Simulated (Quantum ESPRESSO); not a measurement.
# Band extrema and thermoelectric coefficients of AlGaN2 ([0001] superlattice of 1 + 1 bilayers, cell built by hand), part 5 of 6

Wanted: the gap, valleys, effective masses and constant-relaxation-time transport of AlGaN2 ([0001] superlattice of 1 + 1 bilayers, cell built by hand).

Quantum ESPRESSO 7.5; DFT PBEsol, scalar-relativistic, plane waves, GBRV ultrasoft pseudopotentials.

So far, gap on the ground-state mesh (eV): step 2 (a first look on a coarse mesh) 2.81; step 3 (relaxing the structure) 2.82. The relaxed cell has a = 3.147, c = 5.098 Å (conventional setting).

The structure was built from a prototype and need not be the compound's stable phase.

## (6) Bands along a path

The levels are followed along a path through the zone.

A path through the symmetry points, for the eye.

Contents of bands.in:

```
&control
  verbosity = 'high'
   calculation = 'bands'
   prefix = 'x'
   outdir = './tmp'
   pseudo_dir = './pseudo'
/
&system
  nbnd = 26
   ibrav = 0
   nat = 4
   ntyp = 3
   ecutwfc = 45.0
   ecutrho = 270.0
   occupations = 'fixed'
/
&electrons
  diago_full_acc = .true.
  diago_thr_init = 1.0d-9
   conv_thr = 1.0d-12
   mixing_beta = 0.7
   electron_maxstep = 100
/
ATOMIC_SPECIES
 Ga     69.7230  Ga.upf
 Al     26.9815  Al.upf
 N      14.0070  N.upf
CELL_PARAMETERS angstrom
     3.146605959    0.000000000    0.000000000
    -1.573302979    2.725040696    0.000000000
     0.000000000    0.000000000    5.097526255
ATOMIC_POSITIONS crystal
 Ga     0.333333333   0.666666667  -0.000612834
 Al     0.666666667   0.333333333   0.497128563
 N      0.333333333   0.666666667   0.384080093
 N      0.666666667   0.333333333   0.869404178
K_POINTS crystal
 75
   0.000000000  0.000000000  0.000000000 1
   0.062500000  0.000000000  0.000000000 1
   0.125000000  0.000000000  0.000000000 1
   0.187500000  0.000000000  0.000000000 1
   0.250000000  0.000000000  0.000000000 1
   0.312500000  0.000000000  0.000000000 1
   0.375000000  0.000000000  0.000000000 1
   0.437500000  0.000000000  0.000000000 1
      [... 67 more points cut here ...]
```

Run with:

```console
OMP_NUM_THREADS=1 mpirun -n 4 pw.x -nk 4 -in bands.in > bands.out
```

What it wrote:

```text
[banner, memory and clock lines left out]
Program PWSCF v.7.5

     Atomic positions and unit cell read from directory:
     ./tmp/x.save/

     Message from routine setup:
     using ibrav=0 with symmetry is DISCOURAGED, use correct ibrav instead

     G-vector sticks info

     bravais-lattice index     =            0
     lattice parameter (alat)  =       5.9462  a.u.
     unit-cell volume          =     294.9656 (a.u.)^3
     number of atoms/cell      =            4
     number of atomic types    =            3
     number of electrons       =        32.00
     number of Kohn-Sham states=           26
     kinetic-energy cutoff     =      45.0000  Ry
     charge density cutoff     =     270.0000  Ry
     Exchange-correlation= SLA  PW   PSX  PSC
                           (   1   4  10   8   0   0   0)

     celldm(1)=   5.946223  celldm(2)=   0.000000  celldm(3)=   0.000000
     celldm(4)=   0.000000  celldm(5)=   0.000000  celldm(6)=   0.000000

     crystal axes: (cart. coord. in units of alat)
               a(1) = (   1.000000   0.000000   0.000000 )
               a(2) = (  -0.500000   0.866025   0.000000 )
               a(3) = (   0.000000   0.000000   1.620008 )

     reciprocal axes: (cart. coord. in units 2 pi/alat)
               b(1) = (  1.000000  0.577350 -0.000000 )
               b(2) = (  0.000000  1.154701  0.000000 )
               b(3) = (  0.000000 -0.000000  0.617281 )

     PseudoPot. # 1 for Ga read from file:
     ./pseudo/Ga.upf
     Pseudo is Ultrasoft + core correction, Zval = 19.0
     Using radial grid of  871 points,  6 beta functions with:
                l(1) =   0
                l(2) =   0
                l(3) =   1
                l(4) =   1
                l(5) =   2
                l(6) =   2
     Q(r) pseudized with  8 coefficients,  rinner =    1.250   1.250   1.250
                                                       1.250   1.250

     PseudoPot. # 2 for Al read from file:
     ./pseudo/Al.upf
     Pseudo is Ultrasoft + core correction, Zval =  3.0
     Using radial grid of  893 points,  3 beta functions with:
                l(1) =   0
                l(2) =   1
                l(3) =   2
     Q(r) pseudized with  8 coefficients,  rinner =    0.900   0.900   0.900
                                                       0.900   0.900

     PseudoPot. # 3 for N  read from file:
     ./pseudo/N.upf
     Pseudo is Ultrasoft + core correction, Zval =  5.0
     Using radial grid of  729 points,  4 beta functions with:
                l(1) =   0
                l(2) =   0
                l(3) =   1
                l(4) =   1
     Q(r) pseudized with  8 coefficients,  rinner =    0.900   0.900   0.900

     atomic species   valence    mass     pseudopotential
     Ga               19.00    69.72300     Ga( 1.00)
     Al                3.00    26.98150     Al( 1.00)
     N                 5.00    14.00700     N ( 1.00)

      6 Sym. Ops. (no inversion) found

   Cartesian axes

     site n.     atom                  positions (alat units)
         1        Ga     tau(   1) = (  -0.0000000   0.5773503  -0.0009928  )
         2        Al     tau(   2) = (   0.5000000   0.2886751   0.8053522  )
         3        N      tau(   3) = (  -0.0000000   0.5773503   0.6222128  )
         4        N      tau(   4) = (   0.5000000   0.2886751   1.4084416  )

   Crystallographic axes

     site n.     atom                  positions (cryst. coord.)
         1        Ga     tau(   1) = (  0.3333333  0.6666667 -0.0006128  )
         2        Al     tau(   2) = (  0.6666667  0.3333333  0.4971286  )
         3        N      tau(   3) = (  0.3333333  0.6666667  0.3840801  )
         4        N      tau(   4) = (  0.6666667  0.3333333  0.8694042  )

     number of k points=    75
                       cart. coord. in units 2pi/alat
        k(    1) = (   0.0000000   0.0000000   0.0000000), wk =   0.0266667
        k(    2) = (   0.0625000   0.0360844   0.0000000), wk =   0.0266667
        k(    3) = (   0.1250000   0.0721688   0.0000000), wk =   0.0266667
        k(    4) = (   0.1875000   0.1082532   0.0000000), wk =   0.0266667
        k(    5) = (   0.2500000   0.1443376   0.0000000), wk =   0.0266667
        k(    6) = (   0.3125000   0.1804220   0.0000000), wk =   0.0266667
        [...]

                       cryst. coord.
        k(    1) = (   0.0000000   0.0000000   0.0000000), wk =   0.0266667
        k(    2) = (   0.0625000   0.0000000   0.0000000), wk =   0.0266667
        k(    3) = (   0.1250000   0.0000000   0.0000000), wk =   0.0266667
        k(    4) = (   0.1875000  -0.0000000   0.0000000), wk =   0.0266667
        k(    5) = (   0.2500000   0.0000000   0.0000000), wk =   0.0266667
        k(    6) = (   0.3125000  -0.0000000   0.0000000), wk =   0.0266667
        [...]

     Dense  grid:    22155 G-vectors     FFT dimensions: (  32,  32,  54)

     Smooth grid:    11981 G-vectors     FFT dimensions: (  25,  25,  45)

     Dynamical RAM for                 wfc:       0.60 MB

     Dynamical RAM for     wfc (w. buffer):       0.60 MB

     Dynamical RAM for           str. fact:       1.01 MB

     Dynamical RAM for           local pot:       0.00 MB

     Dynamical RAM for          nlocal pot:       0.99 MB

     Dynamical RAM for                qrad:       3.96 MB

     Dynamical RAM for          rho,v,vnew:       2.28 MB

     Dynamical RAM for           G-vectors:       1.36 MB

     Dynamical RAM for          h,s,v(r/c):       0.12 MB

     Dynamical RAM for          <psi|beta>:       0.02 MB

     Dynamical RAM for                 psi:       1.19 MB

     Dynamical RAM for                hpsi:       1.19 MB

     Dynamical RAM for                spsi:       1.19 MB

     Dynamical RAM for      wfcinit/wfcrot:       1.21 MB

     Dynamical RAM for           addusdens:      16.14 MB

     The potential is recalculated from file :
     ./tmp/x.save/charge-density

     Starting wfcs are   24 randomized atomic wfcs +    2 random wfcs

     Band Structure Calculation
     Davidson diagonalization with overlap

     Computing kpt #:     1  of    19 on this pool

     Computing kpt #:     2  of    19 on this pool

     Computing kpt #:     3  of    19 on this pool

     Computing kpt #:     4  of    19 on this pool

     Computing kpt #:     5  of    19 on this pool

     Computing kpt #:     6  of    19 on this pool

     Computing kpt #:     7  of    19 on this pool

     Computing kpt #:     8  of    19 on this pool

     Computing kpt #:     9  of    19 on this pool

     Computing kpt #:    10  of    19 on this pool

     Computing kpt #:    11  of    19 on this pool

     Computing kpt #:    12  of    19 on this pool

     Computing kpt #:    13  of    19 on this pool

     Computing kpt #:    14  of    19 on this pool

     Computing kpt #:    15  of    19 on this pool

     Computing kpt #:    16  of    19 on this pool

     Computing kpt #:    17  of    19 on this pool

     Computing kpt #:    18  of    19 on this pool

     Computing kpt #:    19  of    19 on this pool

     ethr =  1.00E-09,  avg # of iterations = 29.1

     End of band structure calculation

          k = 0.0000 0.0000 0.0000 (  1509 PWs)   bands (ev):

   -83.2138 -83.2127 -83.2127  -6.6464  -5.3165  -4.0877  -4.0877  -3.8063
    -3.8063  -3.0335   2.3459   7.9161   7.9161   8.9183   9.0262   9.0262
    11.8508  14.4582  18.6416  19.4413  19.4413  20.7489  21.1628  21.1628
    23.5369  23.8820

          k = 0.0625 0.0361 0.0000 (  1507 PWs)   bands (ev):

   -83.2136 -83.2129 -83.2127  -6.6018  -5.3023  -4.0814  -4.0798  -3.8130
    -3.8067  -3.0077   2.4050   7.6626   7.8528   8.6664   8.9189   8.9904
    12.1528  14.6843  18.4842  19.1664  19.5642  20.6759  21.0493  21.2310
    22.8742  23.6456

          k = 0.1250 0.0722 0.0000 (  1501 PWs)   bands (ev):

   -83.2134 -83.2130 -83.2127  -6.4729  -5.2625  -4.0590  -4.0577  -3.8301
    -3.8072  -2.9339   2.5798   7.0023   7.6792   7.9454   8.8248   8.8889
    12.7913  15.2219  17.9924  18.6083  19.8846  20.3019  21.0657  21.3710
    22.1688  23.3550

          k = 0.1875 0.1083 0.0000 (  1509 PWs)   bands (ev):

   -83.2135 -83.2134 -83.2128  -6.2763  -5.2041  -4.0258  -4.0135  -3.8480
    -3.8062  -2.8221   2.8625   6.1235   7.1237   7.4350   8.6511   8.7395
    13.4736  15.6870  17.4316  17.9838  20.0332  20.1992  20.8435  21.5281
    22.0257  23.4923

     [... levels at further points cut ...]
          k = 0.3333 0.5774 0.0000 (  1470 PWs)   bands (ev):

   -83.2133 -83.2133 -83.2132  -5.4790  -4.7400  -3.9814  -3.8810  -3.8330
    -3.0840  -2.1901   3.8210   3.8486   4.9270   6.0877   6.3361   6.3773
    13.8770  17.2345  17.2674  17.7295  19.4541  19.9492  21.8750  22.4089
    22.5002  26.2838

     XML data file, pseudopotentials, collected wavefunctions
```

Run time: 12 s. Hardware: 4 MPI ranks of Intel Xeon at 2.70GHz, shared host; peak memory 0.08 GiB.

The electronic bands at the labelled points (eV, zero at the Fermi or highest occupied level of the dense run; v1 is the highest filled band, c1 the lowest empty one):

| point | v4 | v3 | v2 | v1 | c1 | c2 | c3 | c4 |
| --- | --- | --- | --- | --- | --- | --- | --- | --- |
| Γ | -1.11 | -0.11 | 0.00 | 0.00 | 2.83 | 5.43 | 9.62 | 10.41 |
| halfway | -2.71 | -1.86 | -0.64 | -0.46 | 5.03 | 6.59 | 7.80 | 8.85 |
| M | -3.91 | -2.49 | -2.13 | -0.88 | 5.11 | 5.76 | 6.71 | 9.63 |
| halfway | -3.74 | -3.38 | -2.23 | -1.76 | 5.31 | 6.78 | 7.43 | 9.05 |
| K | -4.10 | -2.94 | -2.69 | -2.65 | 4.85 | 8.21 | 8.24 | 8.70 |
| halfway | -3.57 | -2.10 | -1.02 | -0.79 | 5.67 | 7.12 | 7.66 | 8.31 |
| Γ | -1.11 | -0.11 | 0.00 | 0.00 | 2.83 | 5.43 | 9.62 | 10.41 |
| halfway | -1.02 | -1.02 | -0.10 | -0.10 | 3.86 | 5.55 | 9.25 | 10.39 |
| A | -0.91 | -0.91 | -0.22 | -0.22 | 4.85 | 5.56 | 8.88 | 9.46 |
| halfway | -2.02 | -1.78 | -1.40 | -1.02 | 5.58 | 5.88 | 7.91 | 8.98 |
| L | -1.96 | -1.87 | -1.66 | -1.45 | 4.42 | 4.97 | 7.70 | 8.89 |
| halfway | -3.10 | -3.03 | -1.44 | -1.22 | 5.29 | 5.89 | 7.97 | 8.81 |
| H | -4.25 | -4.02 | -1.31 | -1.12 | 6.51 | 6.84 | 7.14 | 7.54 |
| halfway | -2.17 | -1.91 | -1.67 | -1.50 | 5.88 | 6.16 | 8.18 | 8.74 |
| A | -0.91 | -0.91 | -0.22 | -0.22 | 4.85 | 5.56 | 8.88 | 9.46 |
| jump to L | -1.96 | -1.87 | -1.66 | -1.45 | 4.42 | 4.97 | 7.70 | 8.89 |
| halfway | -3.04 | -2.30 | -1.54 | -1.15 | 4.44 | 5.49 | 7.67 | 9.06 |
| M | -3.91 | -2.49 | -2.13 | -0.88 | 5.11 | 5.76 | 6.71 | 9.63 |
| jump to H | -4.25 | -4.02 | -1.31 | -1.12 | 6.51 | 6.84 | 7.14 | 7.54 |
| halfway | -4.67 | -3.16 | -1.98 | -1.91 | 5.65 | 7.43 | 7.87 | 8.06 |
| K | -4.10 | -2.94 | -2.69 | -2.65 | 4.85 | 8.21 | 8.24 | 8.70 |

The electronic bands as a text plot (rows in eV, shown from -6.7 to 7.5 only):

```
    7.2 |    +    ++   +  ++                  +++          + ++
    6.7 |  ++ ++++      ++  +                 +++           ++
    6.1 | +  +++ ++     ++          +++      ++ +++++++       +
    5.5 |+   ++++++    +  +  ++++++++++++   ++        +++++++  +
    4.9 |   +   +  ++++    +      ++    +++++          ++  ++   +
    4.3 |  +                +    +       +++             ++
    3.7 | +                     +
    3.1 |+                   +++
    2.5 |
    1.9 |
    1.3 |
    0.7 |
    0.1 |**                  *****
   -0.5 |*****             *** *  ****                ***
   -1.1 |**  *****      *** ************    ******   **** ****
   -1.6 |**** **  *    *** ***  **  *********** *******  *** **
   -2.2 | *  ******** **  * *         ******       **    ****  *
   -2.8 |  **    **  *  ** *      *         *     *       *    **
   -3.4 |    *     ** **  *        ***       **  *   ****  *  *
   -4.0 |   * *************        ** *       ***  ** ***   **  *
   -4.6 |    ********  ***        *  ***          ****     *****
   -5.2 |    *       *****       *     **    ******       *  * **
   -5.8 |   * **  ***     **    *       *****    *       *    **
   -6.4 |***    **          ****         ********        *****
         Γ      M    K        Γ   A       L    H       A|L M|H  K
```

The path shows a direct gap of 2.83 eV (valence top at Γ, conduction bottom at Γ).

[end of part 5 of 6]

[Launcher and loader lines and one remark on files are left out of these logs.]

[Logs are printed without paths, hosts, clocks, repeated set-up lines and the standing remarks that a program may print on its own settings, such as how far it seeks lower states.]

[Hosts, paths, dates, database ids (printed as entryN), source tags and the programs' standing remarks are cut or masked in the printed files.]
